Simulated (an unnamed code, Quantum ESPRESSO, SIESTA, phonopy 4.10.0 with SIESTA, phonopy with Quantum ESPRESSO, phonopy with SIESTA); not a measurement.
# Li3SI (Pm-3m): converging finite-displacement phonons, part 2 of 3

Aim: how the phonons of Li3SI (Pm-3m) from displaced cells move with one setting.

Quantum ESPRESSO 7.5; DFT PBEsol, plane waves, GBRV ultrasoft pseudopotentials (first level; the others are named where they enter).

So far, highest optical zone-centre mode (no LO-TO term) (cm⁻¹): step 5 (force constants by phonopy, Quantum ESPRESSO PBEsol (own …) 499.

The structure was built from a prototype and need not be the compound's stable phase.

### 7. From forces to phonons, energy shift 0.001 Ry

Level of this step: DFT PBEsol, numerical atomic orbitals (TZP), PseudoDojo norm-conserving pseudopotentials converted to PSML (phonopy 4.10.0 with SIESTA).

phonons.py reads:

```python
import numpy as np
import phonopy

ph = phonopy.load('phonopy_disp.yaml', produce_fc=False, is_nac=False)
f = np.load('forces.npy')
ph.forces = f - f.mean(axis=1, keepdims=True)
ph.produce_force_constants()
ph.symmetrize_force_constants()
ph.run_qpoints([[0, 0, 0]])
print('THz', np.round(ph.qpoints.frequencies[0], 3))
ph.set_irreps([0, 0, 0], degeneracy_tolerance=0.05)
ph.show_irreps()
```

The run is started by

```bash
> python phonons.py
```

The program printed:

```text
THz [-0.    -0.     0.     2.064  2.064  2.064  2.697  2.697  2.697  4.487
  4.487  4.487 15.552 15.552 15.552]

-------------------------------
  Irreducible representations
-------------------------------
q-point: [0. 0. 0.]
Point group: m-3m
Point group at q-point: m-3m

Original rotation matrices:

     1         2         3         4         5         6
 --------  --------  --------  --------  --------  --------
  1  0  0  -1  0  0   0 -1  0   0  1  0  -1  0  0   1  0  0
  0  1  0   0 -1  0   1  0  0  -1  0  0   0 -1  0   0  1  0
  0  0  1   0  0 -1   0  0  1   0  0 -1   0  0  1   0  0 -1

     7         8         9        10        11        12
 --------  --------  --------  --------  --------  --------
[...]
13        14        15        16        17        18
 --------  --------  --------  --------  --------  --------
[...]
37        38        39        40        41        42
[...]
43        44        45        46        47        48
[...]
Transformation matrix:

 1.000  0.000  0.000
 0.000  1.000  0.000
[...]
C2        sgd       C3        S6        C4        S4
[...]
C3        S6        C2        sgd       C3        S6
[...]
C4        S4        C3        S6        C4        S4
[...]
C3        S6        C2        sgd       C3        S6
 --------  --------  --------  --------  --------  --------
[...]
C2        sgd       C3        S6        C4        S4
 --------  --------  --------  --------  --------  --------
[...]
0  0 -1   0  0  1   0  0 -1   0  0  1   0  0 -1   0  0  1
  0 -1  0   0  1  0  -1  0  0   1  0  0   0  1  0   0 -1  0

Character table:

  1 (  -0.000): T1u
    ( 3,   0.0) ( 3, 180.0) ( 1,   0.0) ( 1, 180.0) ( 1, 180.0) ( 1,   0.0)
    ( 1,   0.0) ( 1, 180.0) ( 1, 180.0) ( 1,   0.0) ( 1, 180.0) ( 1,   0.0)
    ( 1, 180.0) ( 1,   0.0) ( 1, 180.0) ( 1,   0.0) ( 0,   0.0) ( 0,   0.0)
[...]
4 (   2.064): T1u
[...]
7 (   2.697): T2u
[...]
10 (   4.487): T1u
[...]
13 (  15.552): T1u
[...]
( 0,   0.0) ( 0,   0.0) ( 1, 180.0) ( 1,   0.0) ( 0,   0.0) ( 0,   0.0)
    ( 1, 180.0) ( 1,   0.0) ( 0,   0.0) ( 0,   0.0) ( 1,   0.0) ( 1, 180.0)
```

The highest optical mode goes from 499 cm⁻¹ in the first run to 519 cm⁻¹ in the same cell. The imaginary modes of the first level are gone.

### 8. Side by side: Quantum ESPRESSO PBEsol GBRV ultrasoft 45 (own cell) and SIESTA PBEsol TZP, shift 0.001 Ry

Both runs label their modes, so like is set beside like.

Numbers from this step:

* root-mean-square difference: 59.19 cm⁻¹
* largest difference: 89.02 cm⁻¹

Optical modes, paired by symmetry label. Frequencies side by side, by row:

```csv
q (reciprocal lattice),mode,Quantum ESPRESSO PBEsol GBRV ultrasoft 45 (own cell) (cm⁻¹),"SIESTA PBEsol TZP, shift 0.001 Ry (cm⁻¹)"
0 0 0,1,-20.16,68.86
0 0 0,2,-20.16,68.86
0 0 0,3,-20.16,68.86
0 0 0,7,15.26,89.95
0 0 0,8,15.26,89.95
0 0 0,9,15.26,89.95
0 0 0,10,138.4,149.7
0 0 0,11,138.4,149.7
0 0 0,12,138.4,149.7
0 0 0,13,499.1,518.8
0 0 0,14,499.1,518.8
0 0 0,15,499.1,518.8
```

The largest difference on the solved modes is 89.0 cm⁻¹, 18 % of the first level's highest frequency, on a mode that goes from 20i to 69 cm⁻¹.

### 9. Forces on displaced atoms, energy shift 0.005 Ry

forces.py reads:

```python
import os
import numpy as np
from ase.io import read, write
from ase.units import Rydberg
from ase.calculators.siesta import Siesta
from ase.calculators.siesta.parameters import Species
from glob import glob

def calculator(label):
    return Siesta(label='siesta', directory=label, command='mpirun -n 4 siesta < PREFIX.fdf > PREFIX.out', xc='PBEsol', basis_set='TZP',
                  energy_shift=0.005 * Rydberg, mesh_cutoff=800 * Rydberg, spin='non-polarized', pseudo_path=os.path.abspath('pseudo'), symlink_pseudos=True,
                  species=[Species(symbol=e, basis_set='TZP', pseudopotential=e + '.psml') for e in ['I', 'S', 'Li']],
                  fdf_arguments={'kgrid.MonkhorstPack': ['4 0 0 0.0', '0 4 0 0.0', '0 0 4 0.0'], 'SCF.DM.Tolerance': 1e-6, 'MaxSCFIterations': 200, 'SCF.MustConverge': True,
                                 'ElectronicTemperature': '0.01 eV', 'SCF.Mixer.Weight': 0.2, 'SCF.Mixer.History': 8, 'Diag.ParallelOverK': True, 'PAO.Polarization.NonPerturbative': True,
                                 'Grid.CellSampling': ['0.5 0.5 0.0', '0.5 0.0 0.5', '0.0 0.5 0.5']})

forces = []
for name in sorted(glob('POSCAR-*')):
    atoms = read(name, format='vasp')
    atoms.calc = calculator(name.replace('POSCAR', 'disp'))
    forces.append(atoms.get_forces())
    print(name, 'energy', round(atoms.get_potential_energy(), 6), 'eV  largest force', round(float(abs(forces[-1]).max()), 5), 'eV/A', flush=True)
np.save('forces.npy', np.array(forces))
```

POSCAR reads:

```
I  S  Li
 1.0000000000000000
     4.6794409999999997    0.0000000000000000    0.0000000000000000
     0.0000000000000000    4.6794409999999997    0.0000000000000000
     0.0000000000000000    0.0000000000000000    4.6794409999999997
 I   S   Li 
   1   1   3
Direct
  0.0000000000000000  0.0000000000000000  0.0000000000000000
  0.4999999999999999  0.4999999999999999  0.4999999999999999
  0.4999999999999999  0.4999999999999999  0.0000000000000000
  0.4999999999999999  0.0000000000000000  0.4999999999999999
  0.0000000000000000  0.4999999999999999  0.4999999999999999
```

displace.py reads:

```python
import phonopy
from phonopy.interface.calculator import read_crystal_structure, write_supercells_with_displacements

cell, info = read_crystal_structure('POSCAR', interface_mode='vasp')
ph = phonopy.Phonopy(cell, supercell_matrix=[1, 1, 1], primitive_matrix='P')
ph.generate_displacements(distance=0.02)
write_supercells_with_displacements('vasp', ph.supercell, ph.supercells_with_displacements)
ph.save('phonopy_disp.yaml')
print(len(ph.supercells_with_displacements), 'displaced supercells of', len(ph.supercell), 'atoms')
```

The run is started by

```bash
> python displace.py
> python forces.py
```

The program printed:

```text
POSCAR-001 energy -1241.863468 eV  largest force 0.02665 eV/A
POSCAR-002 energy -1241.862374 eV  largest force 0.13317 eV/A
POSCAR-003 energy -1241.863106 eV  largest force 0.08205 eV/A
```

The largest force components lie between 0.027 and 0.13 eV/Å.

### 10. From forces to phonons, energy shift 0.005 Ry

phonons.py is that of step 7.

The run is started by

```bash
> python phonons.py
```

The program printed:

```text
THz [-0.     0.     0.     1.469  1.469  1.469  1.939  1.939  1.939  4.214
  4.214  4.214 15.593 15.593 15.593]

-------------------------------
  Irreducible representations
-------------------------------
q-point: [0. 0. 0.]
Point group: m-3m
Point group at q-point: m-3m

Original rotation matrices:

     1         2         3         4         5         6
 --------  --------  --------  --------  --------  --------
  1  0  0  -1  0  0   0 -1  0   0  1  0  -1  0  0   1  0  0
  0  1  0   0 -1  0   1  0  0  -1  0  0   0 -1  0   0  1  0
  0  0  1   0  0 -1   0  0  1   0  0 -1   0  0  1   0  0 -1

     7         8         9        10        11        12
 --------  --------  --------  --------  --------  --------
[...]
13        14        15        16        17        18
 --------  --------  --------  --------  --------  --------
[...]
37        38        39        40        41        42
[...]
43        44        45        46        47        48
[...]
Transformation matrix:

 1.000  0.000  0.000
 0.000  1.000  0.000
[...]
C2        sgd       C3        S6        C4        S4
[...]
C3        S6        C2        sgd       C3        S6
[...]
C4        S4        C3        S6        C4        S4
[...]
C3        S6        C2        sgd       C3        S6
 --------  --------  --------  --------  --------  --------
[...]
C2        sgd       C3        S6        C4        S4
 --------  --------  --------  --------  --------  --------
[...]
0  0 -1   0  0  1   0  0 -1   0  0  1   0  0 -1   0  0  1
  0 -1  0   0  1  0  -1  0  0   1  0  0   0  1  0   0 -1  0

Character table:

  1 (  -0.000): T1u
    ( 3,   0.0) ( 3, 180.0) ( 1,   0.0) ( 1, 180.0) ( 1, 180.0) ( 1,   0.0)
    ( 1,   0.0) ( 1, 180.0) ( 1, 180.0) ( 1,   0.0) ( 1, 180.0) ( 1,   0.0)
    ( 1, 180.0) ( 1,   0.0) ( 1, 180.0) ( 1,   0.0) ( 0,   0.0) ( 0,   0.0)
[...]
4 (   1.469): T1u
[...]
7 (   1.939): T2u
[...]
10 (   4.214): T1u
[...]
13 (  15.593): T1u
[...]
( 0,   0.0) ( 0,   0.0) ( 1, 180.0) ( 1,   0.0) ( 0,   0.0) ( 0,   0.0)
    ( 1, 180.0) ( 1,   0.0) ( 0,   0.0) ( 0,   0.0) ( 1,   0.0) ( 1, 180.0)
```

The highest optical mode goes from 499 cm⁻¹ in the first run to 520 cm⁻¹ in the same cell. The imaginary modes of the first level are gone.

### 11. Side by side: Quantum ESPRESSO PBEsol GBRV ultrasoft 45 (own cell) and SIESTA PBEsol TZP, shift 0.005 Ry

Numbers from this step:

| Item | Value |
| --- | --- |
| root-mean-square difference | 43.79 cm⁻¹ |
| largest difference | 69.16 cm⁻¹ |

Optical modes, paired by symmetry label. Frequencies side by side, by row:

```csv
q (reciprocal lattice),mode,Quantum ESPRESSO PBEsol GBRV ultrasoft 45 (own cell) (cm⁻¹),"SIESTA PBEsol TZP, shift 0.005 Ry (cm⁻¹)"
0 0 0,1,-20.16,49
0 0 0,2,-20.16,49
0 0 0,3,-20.16,49
0 0 0,7,15.26,64.67
0 0 0,8,15.26,64.67
0 0 0,9,15.26,64.67
0 0 0,10,138.4,140.6
0 0 0,11,138.4,140.6
0 0 0,12,138.4,140.6
0 0 0,13,499.1,520.1
0 0 0,14,499.1,520.1
0 0 0,15,499.1,520.1
```

The largest difference on the solved modes is 69.2 cm⁻¹, 14 % of the first level's highest frequency, on a mode that goes from 20i to 49 cm⁻¹.

### 12. Displaced cells, energy shift 0.01 Ry

forces.py, as its differences from that of step 9:

```diff
@@ -10,3 +10,3 @@
     return Siesta(label='siesta', directory=label, command='mpirun -n 4 siesta < PREFIX.fdf > PREFIX.out', xc='PBEsol', basis_set='TZP',
-                  energy_shift=0.005 * Rydberg, mesh_cutoff=800 * Rydberg, spin='non-polarized', pseudo_path=os.path.abspath('pseudo'), symlink_pseudos=True,
+                  energy_shift=0.01 * Rydberg, mesh_cutoff=800 * Rydberg, spin='non-polarized', pseudo_path=os.path.abspath('pseudo'), symlink_pseudos=True,
                   species=[Species(symbol=e, basis_set='TZP', pseudopotential=e + '.psml') for e in ['I', 'S', 'Li']],
```

POSCAR is that of step 9.

displace.py is that of step 9.

The run is started by

```bash
> python displace.py
> python forces.py
```

The program printed:

```text
POSCAR-001 energy -1241.466197 eV  largest force 0.02673 eV/A
POSCAR-002 energy -1241.465154 eV  largest force 0.12818 eV/A
POSCAR-003 energy -1241.465864 eV  largest force 0.07951 eV/A
```

The largest force components lie between 0.027 and 0.13 eV/Å.

### 13. Force constants by phonopy, energy shift 0.01 Ry

phonons.py is that of step 10.

The run is started by

```bash
> python phonons.py
```

The program printed:

```text
THz [-1.607 -1.607 -1.607 -0.    -0.     0.     1.409  1.409  1.409  4.065
  4.065  4.065 15.347 15.347 15.347]

-------------------------------
  Irreducible representations
-------------------------------
q-point: [0. 0. 0.]
Point group: m-3m
Point group at q-point: m-3m

Original rotation matrices:

     1         2         3         4         5         6
 --------  --------  --------  --------  --------  --------
  1  0  0  -1  0  0   0 -1  0   0  1  0  -1  0  0   1  0  0
  0  1  0   0 -1  0   1  0  0  -1  0  0   0 -1  0   0  1  0
  0  0  1   0  0 -1   0  0  1   0  0 -1   0  0  1   0  0 -1

     7         8         9        10        11        12
 --------  --------  --------  --------  --------  --------
[...]
13        14        15        16        17        18
 --------  --------  --------  --------  --------  --------
[...]
37        38        39        40        41        42
[...]
43        44        45        46        47        48
[...]
Transformation matrix:

 1.000  0.000  0.000
 0.000  1.000  0.000
[...]
C2        sgd       C3        S6        C4        S4
[...]
C3        S6        C2        sgd       C3        S6
[...]
C4        S4        C3        S6        C4        S4
[...]
C3        S6        C2        sgd       C3        S6
 --------  --------  --------  --------  --------  --------
[...]
C2        sgd       C3        S6        C4        S4
 --------  --------  --------  --------  --------  --------
[...]
0  0 -1   0  0  1   0  0 -1   0  0  1   0  0 -1   0  0  1
  0 -1  0   0  1  0  -1  0  0   1  0  0   0  1  0   0 -1  0

Character table:

  1 (  -1.607): T2u
    ( 3,   0.0) ( 3, 180.0) ( 1, 180.0) ( 1,   0.0) ( 1, 180.0) ( 1,   0.0)
    ( 1, 180.0) ( 1,   0.0) ( 1, 180.0) ( 1,   0.0) ( 1,   0.0) ( 1, 180.0)
    ( 1, 180.0) ( 1,   0.0) ( 1,   0.0) ( 1, 180.0) ( 0,   0.0) ( 0,   0.0)
[...]
4 (  -0.000): T1u
[...]
7 (   1.409): T1u
[...]
10 (   4.065): T1u
[...]
13 (  15.347): T1u
[...]
( 0,   0.0) ( 0,   0.0) ( 1, 180.0) ( 1,   0.0) ( 0,   0.0) ( 0,   0.0)
    ( 1, 180.0) ( 1,   0.0) ( 0,   0.0) ( 0,   0.0) ( 1,   0.0) ( 1, 180.0)
```

The highest optical mode goes from 499 cm⁻¹ in the first run to 512 cm⁻¹ in the same cell.

### 14. Side by side: Quantum ESPRESSO PBEsol GBRV ultrasoft 45 (own cell) and SIESTA PBEsol TZP, shift 0.01 Ry

Worked out from the results:

```yaml
root_mean_square_difference: 48.53 cm⁻¹
largest_difference: 68.85 cm⁻¹
```

Optical modes, paired by symmetry label. Frequencies side by side, by row:

```csv
q (reciprocal lattice),mode,Quantum ESPRESSO PBEsol GBRV ultrasoft 45 (own cell) (cm⁻¹),"SIESTA PBEsol TZP, shift 0.01 Ry (cm⁻¹)"
0 0 0,1,-20.16,46.98
0 0 0,2,-20.16,46.98
0 0 0,3,-20.16,46.98
0 0 0,7,15.26,-53.59
0 0 0,8,15.26,-53.59
0 0 0,9,15.26,-53.59
0 0 0,10,138.4,135.6
0 0 0,11,138.4,135.6
0 0 0,12,138.4,135.6
0 0 0,13,499.1,511.9
0 0 0,14,499.1,511.9
0 0 0,15,499.1,511.9
```

The largest difference on the solved modes is 68.8 cm⁻¹, 14 % of the first level's highest frequency, on a mode that goes from 15 to 54i cm⁻¹.

### 15. Displaced cells, energy shift 0.02 Ry

forces.py, as its differences from that of step 12:

```diff
@@ -10,3 +10,3 @@
     return Siesta(label='siesta', directory=label, command='mpirun -n 4 siesta < PREFIX.fdf > PREFIX.out', xc='PBEsol', basis_set='TZP',
-                  energy_shift=0.01 * Rydberg, mesh_cutoff=800 * Rydberg, spin='non-polarized', pseudo_path=os.path.abspath('pseudo'), symlink_pseudos=True,
+                  energy_shift=0.02 * Rydberg, mesh_cutoff=800 * Rydberg, spin='non-polarized', pseudo_path=os.path.abspath('pseudo'), symlink_pseudos=True,
                   species=[Species(symbol=e, basis_set='TZP', pseudopotential=e + '.psml') for e in ['I', 'S', 'Li']],
```

POSCAR is that of step 12.

displace.py is that of step 12.

The run is started by

```bash
> python displace.py
> python forces.py
```

The program printed:

```text
POSCAR-001 energy -1240.657642 eV  largest force 0.0278 eV/A
POSCAR-002 energy -1240.656647 eV  largest force 0.12703 eV/A
POSCAR-003 energy -1240.657331 eV  largest force 0.08101 eV/A
```

The largest force components lie between 0.028 and 0.13 eV/Å.

### 16. Force constants by phonopy, energy shift 0.02 Ry

phonons.py is that of step 13.

The run is started by

```bash
> python phonons.py
```

The program printed:

```text
THz [-1.33  -1.33  -1.33  -0.     0.     0.     2.2    2.2    2.2    4.412
  4.412  4.412 15.427 15.427 15.427]

-------------------------------
  Irreducible representations
-------------------------------
q-point: [0. 0. 0.]
Point group: m-3m
Point group at q-point: m-3m

Original rotation matrices:

     1         2         3         4         5         6
 --------  --------  --------  --------  --------  --------
  1  0  0  -1  0  0   0 -1  0   0  1  0  -1  0  0   1  0  0
  0  1  0   0 -1  0   1  0  0  -1  0  0   0 -1  0   0  1  0
  0  0  1   0  0 -1   0  0  1   0  0 -1   0  0  1   0  0 -1

     7         8         9        10        11        12
 --------  --------  --------  --------  --------  --------
[...]
13        14        15        16        17        18
 --------  --------  --------  --------  --------  --------
[...]
37        38        39        40        41        42
[...]
43        44        45        46        47        48
[...]
Transformation matrix:

 1.000  0.000  0.000
 0.000  1.000  0.000
[...]
C2        sgd       C3        S6        C4        S4
[...]
C3        S6        C2        sgd       C3        S6
[...]
C4        S4        C3        S6        C4        S4
[...]
C3        S6        C2        sgd       C3        S6
 --------  --------  --------  --------  --------  --------
[...]
C2        sgd       C3        S6        C4        S4
 --------  --------  --------  --------  --------  --------
[...]
0  0 -1   0  0  1   0  0 -1   0  0  1   0  0 -1   0  0  1
  0 -1  0   0  1  0  -1  0  0   1  0  0   0  1  0   0 -1  0

Character table:

  1 (  -1.330): T2u
    ( 3,   0.0) ( 3, 180.0) ( 1, 180.0) ( 1,   0.0) ( 1, 180.0) ( 1,   0.0)
    ( 1, 180.0) ( 1,   0.0) ( 1, 180.0) ( 1,   0.0) ( 1,   0.0) ( 1, 180.0)
    ( 1, 180.0) ( 1,   0.0) ( 1,   0.0) ( 1, 180.0) ( 0,   0.0) ( 0,   0.0)
[...]
4 (  -0.000): T1u
[...]
7 (   2.200): T1u
[...]
10 (   4.412): T1u
[...]
13 (  15.427): T1u
[...]
( 0,   0.0) ( 0,   0.0) ( 1, 180.0) ( 1,   0.0) ( 0,   0.0) ( 0,   0.0)
    ( 1, 180.0) ( 1,   0.0) ( 0,   0.0) ( 0,   0.0) ( 1,   0.0) ( 1, 180.0)
```

The highest optical mode goes from 499 cm⁻¹ in the first run to 515 cm⁻¹ in the same cell.

### 17. The two compared: Quantum ESPRESSO PBEsol GBRV ultrasoft 45 (own cell) and SIESTA PBEsol TZP, shift 0.02 Ry

Numbers from this step:

```
root-mean-square difference : 56.18 cm⁻¹
largest difference          : 93.55 cm⁻¹
```

Optical modes, paired by symmetry label. Frequencies side by side, by row:

```csv
q (reciprocal lattice),mode,Quantum ESPRESSO PBEsol GBRV ultrasoft 45 (own cell) (cm⁻¹),"SIESTA PBEsol TZP, shift 0.02 Ry (cm⁻¹)"
0 0 0,1,-20.16,73.39
0 0 0,2,-20.16,73.39
0 0 0,3,-20.16,73.39
0 0 0,7,15.26,-44.37
0 0 0,8,15.26,-44.37
0 0 0,9,15.26,-44.37
0 0 0,10,138.4,147.2
0 0 0,11,138.4,147.2
0 0 0,12,138.4,147.2
0 0 0,13,499.1,514.6
0 0 0,14,499.1,514.6
0 0 0,15,499.1,514.6
```

The largest difference on the solved modes is 93.5 cm⁻¹, 19 % of the first level's highest frequency, on a mode that goes from 20i to 73 cm⁻¹.

[end of part 2 of 3]

[Host names and launcher messages were left out of these logs when they were recorded.]

[Logs are printed without paths, hosts, clocks, repeated set-up lines and the standing remarks that a program may print on its own settings, such as how far it seeks lower states.]

[Hosts, paths, dates, database ids (printed as entryN), source tags and the programs' standing remarks are cut or masked in the printed files.]
